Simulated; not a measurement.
**Simulated STM of Pt(110)-(3x1)-Sn surface alloy**

What would an STM show on Pt(110)-(3x1)-Sn surface alloy at several biases?

Program: an electronic-structure code. Level of theory: plane-wave DFT, r2SCAN, built-in PAW, in the first sound run; inputs show where later runs differ. Results are calculated unless marked as measured.

## 1. Set-up

The cell holds 15 atoms: 14 Pt and 1 Sn. Its edges and angles: a = 3.920 Å, b = 8.316 Å, c = 22.892 Å, α = 90.0°, β = 90.0°, γ = 90.0°. Vacuum lies along c.

## 2. Relaxation

The structure is relaxed first, because levels and dipoles at a surface follow the positions of the outer atoms.

input.yaml

```yaml
crystal:
  lattice:
    - [3.92, 0.0, 0.0]
    - [0.0, 8.3155757468, 0.0]
    - [0.0, 0.0, 22.8917171645]
  atoms:
    - { symbol: Pt, position: [0.0, 0.0, 0.3713133418] }
    - { symbol: Pt, position: [0.0, 0.33333333, 0.3713133418] }
    - { symbol: Pt, position: [0.0, 0.66666667, 0.3713133418] }
    - { symbol: Pt, position: [0.5, 0.16666667, 0.4318561696] }
    - { symbol: Pt, position: [0.5, 0.5, 0.4318561696] }
    - { symbol: Pt, position: [0.5, 0.83333333, 0.4318561696] }
    - { symbol: Pt, position: [0.0, 0.0, 0.4923989975] }
    - { symbol: Pt, position: [0.0, 0.33333333, 0.4923989975] }
    - { symbol: Pt, position: [0.0, 0.66666667, 0.4923989975] }
    - { symbol: Pt, position: [0.5, 0.16666667, 0.5529418253] }
    - { symbol: Pt, position: [0.5, 0.5, 0.5529418253] }
    - { symbol: Pt, position: [0.5, 0.83333333, 0.5529418253] }
    - { symbol: Pt, position: [0.0, 0.0, 0.6134846531] }
    - { symbol: Pt, position: [0.0, 0.33333333, 0.6134846531] }
    - { symbol: Sn, position: [0.0, 0.66666667, 0.6286866582] }
kpoints:
  mp_grid: { grid: [7, 4, 1] }
hamiltonian:
  xc: r2scan
scf:
  occupations: { method: fermi_dirac, width: 0.1 }
  convergence: { dr2_threshold: 1.0e-08 }
efield:
  axis: 3
  dipole_correction: true
  ramp_position: 0.97
  ramp_width: 0.06
relax:
  f_tol: 0.015
  max_steps: 90
  constraints: [{ sites: [0, 1, 2, 3, 4, 5] }]
output:
  write_potential: true
  write_density: true
  volumetric_format: npy
```

Launch:

```bash
$ dft run input.yaml --threads 8 --pin off --max-ram 12288MiB --backend cpu --events-out ev --progress --plain --runs-dir out
```

Numbers of over 12 decimals in the logs are rounded to 6 here.

Output:

```text
Engine: dft, x86_64-unknown-linux-gnu
Pseudopotentials: kind: paw
Pseudopotential: Pt, paw, valence charge 18, recommended cutoff 500 eV (meta_gga), Pt.paw
Pseudopotential: Sn, paw, valence charge 14, recommended cutoff 500 eV (meta_gga), Sn.paw
Functional definition: r2SCAN
  parameter k0 = 0.174
  parameter k1 = 0.065
  parameter a1 = 4.9479
  exchange = r2scan_x(k0 = k0, k1 = k1, a1 = a1)
  correlation = r2scan_c
Crystal: 15 atoms, lattice volume = 746.203 Å³
Basis set: ecut = 500 eV, 18883 PW (Γ), exchange–correlation on 120×256×720 points (64 copies of the dense FFT grid, shifted against one another)
Bands: 160, of which v1, the nominal top of the filled ones, is band 133 counted from 1 (132 counted from 0)
Symmetry: 4 space group operations
Space group: Pmm2 (ITA 25), of the structure as read, at distance tolerance 9.1e-5 Å
k-points: 12 of 28
Non-local potential: Pt, projectors of the file, l = 0: 3, l = 1: 2, l = 2: 2, l = 3: 1
Non-local potential: Sn, projectors of the file, l = 0: 2, l = 1: 2, l = 2: 2, l = 3: 2
PAW form: soft (Blöchl's): semilocal exchange-correlation on the pseudo side does not see the compensation charge
PAW frozen core: Pt, regenerated for the run's functional (the file was generated under x = pbe(κ = 0.804, μ = 0.219515), c = pbe(β = 0.066725))
PAW frozen core: Sn, regenerated for the run's functional (the file was generated under x = pbe(κ = 0.804, μ = 0.219515), c = pbe(β = 0.066725))
PAW one-centre angular grid: Pt, 590 points (default); XC on 160 Gauss nodes
PAW one-centre angular grid: Sn, 590 points (default); XC on 249 of its mesh's 2787 points in the sphere
Initial density: superposition of atomic densities (neutral atoms: chi_scale 0, normalization atom), corrected by the library's trained network
Initial wavefunctions: pseudopotential atomic-orbital guess
Functional: x = r2scan, c = r2scan; τ floored in thin density (d = 2e-4 eV/Å³)
SCF iter   1: F=—  HF=-181547.541261 eV  |F-HF|=—  |Δ(HF+E_count)|=         —  Δρ=1.06e-2  dr2=2.99e0  dr2_τ=1.85e-1  ethr=1.77e-3  p=0.075 e·Å  D=1.83e-2 V/Å  ΔV_dip=-0.42 eV  dr2_dipole=7.10e-1  V_vac-E_F(+/−)=5.01/5.43 eV  ⟨swp⟩=7.3  Hψ=8010  notcnv=0  defer=85
efield: sawtooth ramp at fractional position 0.9700 (set: `efield.ramp_position`, or a place that a band, a saddle search or an elastic batch's reference lends), width 0.0600; the density the first Hamiltonian is built on has a dipole p = 0.075 e·Å; the dipole correction subtracts the counter field D = 1.83e-2 V/Å, which shifts the + side's vacuum level by -0.42 eV against the − side's; the planar-averaged density in the ramp window peaks in size at 6.3e-6 e/Å³
preconditioner: auto → LDOS  [metal: Δε(μ)=0.014 eV  Ē_g=8.441 eV  σ=0.100 eV  W_gap=0.04  n_scr=164 (ndim 8)  ℏωp=16.9 eV  f_vac=0.614  D(μ)=21.16/eV (n_scr^D=150)  β→1.0]
SCF iter   2: F=—  HF=-181547.626462 eV  |F-HF|=—  |Δ(HF+E_count)|=   8.52e-2  Δρ=7.54e-3  dr2=4.33e-1  dr2_τ=7.74e-2  ethr=1.12e-3  p=0.098 e·Å  D=2.38e-2 V/Å  ΔV_dip=-0.55 eV  dr2_dipole=6.48e-5  V_vac-E_F(+/−)=4.78/5.32 eV  ⟨swp⟩=2.4  Hψ=3185  notcnv=0  defer=134
SCF iter   3: F=—  HF=-181547.535060 eV  |F-HF|=—  |Δ(HF+E_count)|=   9.14e-2  Δρ=2.11e-3  dr2=1.40e-1  dr2_τ=9.18e-3  ethr=1.63e-4  p=0.094 e·Å  D=2.29e-2 V/Å  ΔV_dip=-0.52 eV  dr2_dipole=1.54e-2  V_vac-E_F(+/−)=4.82/5.34 eV  ⟨swp⟩=2.7  Hψ=3892  notcnv=0  defer=134
SCF iter   4: F=—  HF=-181547.524157 eV  |F-HF|=—  |Δ(HF+E_count)|=   1.09e-2  Δρ=9.60e-4  dr2=1.63e-2  dr2_τ=4.22e-4  ethr=5.27e-5  p=0.095 e·Å  D=2.31e-2 V/Å  ΔV_dip=-0.53 eV  dr2_dipole=1.73e-3  V_vac-E_F(+/−)=4.83/5.36 eV  ⟨swp⟩=2.5  Hψ=3031  notcnv=0  defer=128
SCF iter   5: F=—  HF=-181547.523184 eV  |F-HF|=—  |Δ(HF+E_count)|=   9.74e-4  Δρ=3.35e-4  dr2=3.38e-3  dr2_τ=7.71e-5  ethr=6.13e-6  p=0.096 e·Å  D=2.32e-2 V/Å  ΔV_dip=-0.53 eV  dr2_dipole=4.20e-5  V_vac-E_F(+/−)=4.81/5.34 eV  ⟨swp⟩=2.2  Hψ=2544  notcnv=0  defer=128
SCF iter   6: F=—  HF=-181547.523143 eV  |F-HF|=—  |Δ(HF+E_count)|=   4.02e-5  Δρ=1.41e-4  dr2=3.31e-4  dr2_τ=5.76e-6  ethr=1.27e-6  p=0.096 e·Å  D=2.32e-2 V/Å  ΔV_dip=-0.53 eV  dr2_dipole=1.61e-6  V_vac-E_F(+/−)=4.81/5.34 eV  ⟨swp⟩=1.6  Hψ=2237  notcnv=0  defer=128
SCF iter   7: F=—  HF=-181547.523137 eV  |F-HF|=—  |Δ(HF+E_count)|=   6.80e-6  Δρ=5.92e-5  dr2=5.81e-5  dr2_τ=1.50e-6  ethr=1.24e-7  p=0.095 e·Å  D=2.31e-2 V/Å  ΔV_dip=-0.53 eV  dr2_dipole=2.18e-7  V_vac-E_F(+/−)=4.81/5.34 eV  ⟨swp⟩=2.2  Hψ=2596  notcnv=0  defer=128
SCF iter   8: F=—  HF=-181547.523125 eV  |F-HF|=—  |Δ(HF+E_count)|=   1.13e-5  Δρ=2.20e-5  dr2=8.05e-6  dr2_τ=2.12e-7  ethr=2.18e-8  p=0.095 e·Å  D=2.31e-2 V/Å  ΔV_dip=-0.53 eV  dr2_dipole=1.45e-7  V_vac-E_F(+/−)=4.81/5.34 eV  ⟨swp⟩=1.9  Hψ=2189  notcnv=0  defer=128
SCF iter   9: F=—  HF=-181547.523376 eV  |F-HF|=—  |Δ(HF+E_count)|=   2.50e-4  Δρ=9.45e-6  dr2=1.80e-6  dr2_τ=5.76e-8  ethr=3.03e-9  p=0.095 e·Å  D=2.32e-2 V/Å  ΔV_dip=-0.53 eV  dr2_dipole=1.24e-8  V_vac-E_F(+/−)=4.81/5.34 eV  ⟨swp⟩=2.1  Hψ=2612  notcnv=0  defer=128
SCF iter  10: F=—  HF=-181547.523376 eV  |F-HF|=—  |Δ(HF+E_count)|=   6.67e-8  Δρ=4.12e-6  dr2=2.86e-7  dr2_τ=8.39e-9  ethr=6.78e-10  p=0.096 e·Å  D=2.32e-2 V/Å  ΔV_dip=-0.53 eV  dr2_dipole=6.31e-9  V_vac-E_F(+/−)=4.81/5.34 eV  ⟨swp⟩=2.3  Hψ=2663  notcnv=0  defer=128
SCF iter  11: F=—  HF=-181547.523376 eV  |F-HF|=—  |Δ(HF+E_count)|=   5.99e-8  Δρ=1.43e-6  dr2=3.21e-8  dr2_τ=2.05e-9  ethr=1.08e-10  p=0.095 e·Å  D=2.32e-2 V/Å  ΔV_dip=-0.53 eV  dr2_dipole=1.34e-10  V_vac-E_F(+/−)=4.81/5.34 eV  ⟨swp⟩=2.0  Hψ=2678  notcnv=0  defer=128
SCF iter  12: F=-181547.523376 eV  HF=-181547.523376 eV  |F-HF|=4.57e-9  |Δ(HF+E_count)|=   2.33e-9  Δρ=6.35e-7  dr2=6.43e-9  dr2_τ=2.46e-10  ethr=3.76e-12  p=0.096 e·Å  D=2.32e-2 V/Å  ΔV_dip=-0.53 eV  dr2_dipole=7.44e-11  V_vac-E_F(+/−)=4.81/5.34 eV  ⟨swp⟩=10.0  Hψ=13348  notcnv=0
SCF 1 converged in 12 iterations: F = -181547.523376 eV  dr2 = 6.43e-9
  greatest PAW one-centre occupation: 1.000 electrons in one spin orbital (limit 2), on the Pt atom at site 8 (counted from 0), in its partial waves of l = 0
relax step   1: F+E_penalty+E_count = -181547.52337571 eV  Δ(F+E_penalty+E_count) = +0.000e0 eV  max|allowed force component| = 1.372e0 eV/Å  Δτ_max = 0.0000 Å  (12 SCF iters, accepted)
Initial density: handed on by an earlier stage of this run
Initial wavefunctions: those handed on with the density
iter 1 solved again at ethr=2.36e-3 eV; its pass at ethr=3.10e-3 eV (dr2=6.27e0 eV) is discarded
[...]
SCF iter   1: F=—  HF=-181547.967862 eV  |F-HF|=—  |Δ(HF+E_count)|=         —  Δρ=7.69e-7  dr2=8.11e-9  dr2_τ=2.13e-10  ethr=3.04e-12  p=0.079 e·Å  D=1.92e-2 V/Å  ΔV_dip=-0.44 eV  dr2_dipole=1.12e-10  V_vac-E_F(+/−)=4.87/5.31 eV  ⟨swp⟩=2.0  Hψ=6704  notcnv=0
efield: sawtooth ramp at fractional position 0.9700 (kept from the solve that this one continues, or follows in the run), width 0.0600; the density the first Hamiltonian is built on has a dipole p = 0.079 e·Å; the dipole correction subtracts the counter field D = 1.92e-2 V/Å, which shifts the + side's vacuum level by -0.44 eV against the − side's; the planar-averaged density in the ramp window peaks in size at 4.8e-6 e/Å³
preconditioner: auto → LDOS  [metal: Δε(μ)=0.004 eV  Ē_g=8.480 eV  σ=0.100 eV  W_gap=0.01  n_scr=164 (ndim 8)  ℏωp=16.9 eV  f_vac=0.619  D(μ)=20.54/eV (n_scr^D=138)  β→1.0]
iter 2 met the thresholds in force, and the SCF goes on: an eigenvalue changes by 5.29 meV, over its tolerance of 3.16 meV (output.eigenvalues, Limitations)
SCF iter   2: F=-181547.967862 eV  HF=-181547.967862 eV  |F-HF|=1.19e-9  |Δ(HF+E_count)|=   2.94e-9  Δρ=3.88e-7  dr2=2.62e-9  dr2_τ=1.10e-10  ethr=3.04e-12  p=0.079 e·Å  D=1.92e-2 V/Å  ΔV_dip=-0.44 eV  dr2_dipole=7.43e-12  V_vac-E_F(+/−)=4.87/5.31 eV  ⟨swp⟩=9.0  Hψ=11980  notcnv=0
iter 3 met the thresholds in force, and the SCF goes on: an eigenvalue changes by 4.69 meV, over its tolerance of 3.16 meV (output.eigenvalues, Limitations)
SCF iter   3: F=-181547.967862 eV  HF=-181547.967862 eV  |F-HF|=1.75e-10  |Δ(HF+E_count)|=   1.46e-9  Δρ=3.28e-7  dr2=1.91e-9  dr2_τ=8.51e-11  ethr=1.00e-12  p=0.079 e·Å  D=1.92e-2 V/Å  ΔV_dip=-0.44 eV  dr2_dipole=4.28e-11  V_vac-E_F(+/−)=4.87/5.31 eV  ⟨swp⟩=6.8  Hψ=11753  notcnv=0
Mixer restart at iter 3: flushing history
SCF iter   4: F=-181547.967861 eV  HF=-181547.967862 eV  |F-HF|=8.46e-7  |Δ(HF+E_count)|=   1.94e-8  Δρ=2.84e-6  dr2=6.58e-7  dr2_τ=8.11e-9  ethr=1.00e-12  p=0.079 e·Å  D=1.92e-2 V/Å  ΔV_dip=-0.44 eV  dr2_dipole=1.99e-7  V_vac-E_F(+/−)=4.87/5.31 eV  ⟨swp⟩=3.1  Hψ=4068  notcnv=0  κ⁻¹=1.0e0(r=1)
SCF iter   5: F=-181547.967862 eV  HF=-181547.967862 eV  |F-HF|=3.93e-7  |Δ(HF+E_count)|=   9.14e-9  Δρ=2.15e-6  dr2=3.11e-7  dr2_τ=4.65e-9  ethr=1.00e-12  p=0.079 e·Å  D=1.92e-2 V/Å  ΔV_dip=-0.44 eV  dr2_dipole=8.79e-8  V_vac-E_F(+/−)=4.87/5.31 eV  ⟨swp⟩=2.7  Hψ=2711  notcnv=0  κ⁻¹=1.8e-2(r=2)
SCF iter   6: F=-181547.967862 eV  HF=-181547.967862 eV  |F-HF|=3.29e-8  |Δ(HF+E_count)|=   6.64e-9  Δρ=1.07e-6  dr2=3.33e-8  dr2_τ=1.21e-9  ethr=1.00e-12  p=0.079 e·Å  D=1.92e-2 V/Å  ΔV_dip=-0.44 eV  dr2_dipole=8.36e-10  V_vac-E_F(+/−)=4.87/5.31 eV  ⟨swp⟩=3.5  Hψ=4016  notcnv=0  κ⁻¹=1.7e-3(r=3)
SCF iter   7: F=-181547.967862 eV  HF=-181547.967862 eV  |F-HF|=9.43e-9  |Δ(HF+E_count)|=   1.40e-9  Δρ=6.17e-7  dr2=9.46e-9  dr2_τ=3.93e-10  ethr=1.00e-12  p=0.079 e·Å  D=1.92e-2 V/Å  ΔV_dip=-0.44 eV  dr2_dipole=5.29e-14  V_vac-E_F(+/−)=4.87/5.31 eV  ⟨swp⟩=7.9  Hψ=12564  notcnv=0
SCF 5 converged in 7 iterations: F = -181547.967862 eV  dr2 = 9.46e-9
NSCF: frozen V_eff on 12 k-points
the band table was solved once a step of the walk had ended and its energy, with any forces and stress, was formed, with the checks that follow a solve (7534 applications of the Hamiltonian). They found nothing against the state; the energy, forces and stress were not computed again (output.eigenvalues in the input reference)
WARN: The output density's exchange-correlation potential varies sharply where the density is thin. Do not read a vacuum level from v_tot or v_xc, or from such a field of the output density. On a cell that repeats whose density bears no net charge and no dipole along the vacuum's axis use v_es (v_loc + v_h of the components); under efield.dipole_correction with no amplitude use v_es + v_field, which holds any externa [...]
SCF converged after 7 iterations
an eigenvalue changed by more than its tolerance at an iteration that met the thresholds in force, so the SCF went on 2 times, its first undamped step at iteration 3: the last check found none over its tolerance
Free energy (F): -181547.967862 eV
Harris-Foulkes:  -181547.967862 eV  (|F-HF|=9.43e-9)
Internal energy: -181547.294769 eV  (E = F + TS)
E sigma→0 (E₀):  -181547.631316 eV
Entropy (-TS):   -0.673093 eV (-44.873 meV/atom)
Fermi energy:    3.397371 eV
Dipole field:    D = 0.019222 V/Å  (p = 0.079268 e·Å, saw-weighted, corrected)
Work function:   Φ+ = 4.8680 eV   Φ− = 5.3080 eV
Levels:          The Fermi level and band energies are counted from a zero that moves with the ramp; work functions are not
--- Per-component energies (eV) ---
  E_band       = -7114.289539
  E_kinetic    = 9108.985560
  E_local      = -387314.440842  (includes V_loc(G=0)·N_el)
  E_nonlocal   = 2804.041498
  E_hartree    = 188665.857250
  E_xc         = -3864.535078
  E_vxc        = -4815.414662  (∫ρ·V_xc dr)
  E_paw        = -136883.059924  (= ΣΔE_a)
  E_vpaw       = -4540.018576  (= ΣTr[D̂ρ^β])
  E_aug_tail   = 0.002097  (compensation charges beyond the density's cutoff)
  E_vtau       = 309.874892  (kinetic-family band-sum trace: ∫τ·v_τ [+ j·A + Jᵃ·Aᵃ] dr)
  E_efield     = 0.000762  (sawtooth field / dipole correction)
  E_vefield    = 0.961693  (∫n·V_field dr)
  E_ewald      = 145938.359510
  E_core_change = -2.505602  (= ΣΔE_core)
  E_smearing   = -0.673093  (= −TS)
  E_closure    = 0.000000  (closes the sum)
  Σ components = -181547.967862   (vs F -181547.967862, Δ=0.00e0)
--- Forces (eV/Å), atoms counted from 1 ---
  atom   1  Pt     0.00000000    -0.04602819     0.87285212
  atom   2  Pt     0.00000000     0.04602819     0.87285212
  atom   3  Pt     0.00000000     0.00000000     0.72288671
  atom   4  Pt     0.00000000     0.00000000    -1.07356864
  atom   5  Pt     0.00000000     0.28378410    -0.70118461
  atom   6  Pt     0.00000000    -0.28378410    -0.70118461
  atom   7  Pt     0.00000000     0.00302326    -0.00268860
  atom   8  Pt     0.00000000    -0.00302326    -0.00268860
  atom   9  Pt     0.00000000     0.00000000    -0.00471855
  atom  10  Pt     0.00000000     0.00000000     0.01176775
  atom  11  Pt     0.00000000    -0.00888301     0.00376779
  atom  12  Pt     0.00000000     0.00888301     0.00376779
  atom  13  Pt     0.00000000    -0.00334697    -0.00466091
  atom  14  Pt     0.00000000     0.00334697    -0.00466091
  atom  15  Sn     0.00000000     0.00000000     0.00747474
  max |Σ_I F_I| component: 1.36e-5 eV/Å
--- Band table (eV; the first three rows and the last of 12) ---
  k-point 0: bands = [... 129 lower, 3.0545, 3.0712, 3.1018, 3.2217, 3.5769, 3.6455, 3.6952, 3.8346, ... 23 higher]
  k-point 1: bands = [... 129 lower, 3.2046, 3.2204, 3.4178, 3.5241, 3.5674, 3.6236, 3.7354, 3.8647, ... 23 higher]
  k-point 2: bands = [... 129 lower, 3.1778, 3.2018, 3.3595, 3.4638, 3.4855, 3.5530, 3.9345, 3.9437, ... 23 higher]
  k-point 11: bands = [... 129 lower, 3.1747, 3.2307, 3.3966, 3.4009, 3.6442, 3.6823, 3.7861, 3.9981, ... 23 higher]
--- Relaxed structure (4 steps of the walk, 4 accepted, 0 SCFs on fresh bases) ---
  F+E_penalty+E_count = -181547.96786229 eV   max|allowed force component| = 1.178e-2 eV/Å
  atoms:
    - { symbol: Pt, position: [0.0, 1.6666666713405223e-9, 0.371313] }
    - { symbol: Pt, position: [0.0, 0.333333, 0.371313] }
    - { symbol: Pt, position: [0.0, 0.666667, 0.371313] }
    - { symbol: Pt, position: [0.5, 0.166667, 0.431856] }
    - { symbol: Pt, position: [0.5, 0.500000, 0.431856] }
    - { symbol: Pt, position: [0.5, 0.833333, 0.431856] }
    - { symbol: Pt, position: [0, 0.0014399, 0.491214] }
    - { symbol: Pt, position: [0, 0.331893, 0.491214] }
    - { symbol: Pt, position: [0.0, 0.666667, 0.495460] }
    - { symbol: Pt, position: [0.5, 0.166667, 0.558619] }
    - { symbol: Pt, position: [0.5, 0.502624, 0.558953] }
    - { symbol: Pt, position: [0.5, 0.830710, 0.558953] }
    - { symbol: Pt, position: [0, -0.00255118, 0.609845] }
    - { symbol: Pt, position: [0, 0.335885, 0.609845] }
    - { symbol: Sn, position: [0.0, 0.666667, 0.622354] }
```

The job ended after 3.7 min (8 threads of Intel Xeon 6975P-C (Granite Rapids), shared host; peak memory 7.1 GiB; 28 min of CPU time).

Relaxation path:

```
step  energy less that of the first step (eV)  largest force component (eV/Å)
   1                                   0.0000                          1.3719
   2                                  -0.3700                          0.6166
   3                                  -0.4441                          0.0571
   4                                  -0.4445                          0.0118
```

The run keeps the 4 symmetry operations that it works with, so distortions that break them were not tested.

The atoms that moved most (Å):

```
atom     dx      dy      dz  length
Sn15  0.000   0.000  -0.145   0.145
Pt11  0.000   0.022   0.138   0.139
Pt12  0.000  -0.022   0.138   0.139
Pt10  0.000   0.000   0.130   0.130
Pt14  0.000   0.021  -0.083   0.086
Pt13  0.000  -0.021  -0.083   0.086
 Pt9  0.000   0.000   0.070   0.070
 Pt7  0.000   0.012  -0.027   0.030
```

This step gave:

| Item | Value |
| --- | --- |
| energy at zero smearing | -181547.6313 eV |
| work function, upper face | 4.868 eV |
| work function, lower face | 5.308 eV |
| dipole along the normal | 0.07927 e·Å |
| step between the vacuum levels | -0.4400 eV |

The relaxation took 4 steps and lowered the energy by 0.44 eV; the largest force on the free atoms ends at 0.012 eV/Å.

The work function of the upper face is 4.87 eV.

(Part 1 of 3 ends here.)

[Logs are printed without paths, hosts, clocks, repeated set-up lines and the standing remarks that a program may print on its own settings, such as how far it seeks lower states.]

[Hosts, paths, dates, database ids (printed as entryN), source tags and the programs' standing remarks are cut or masked in the printed files.]
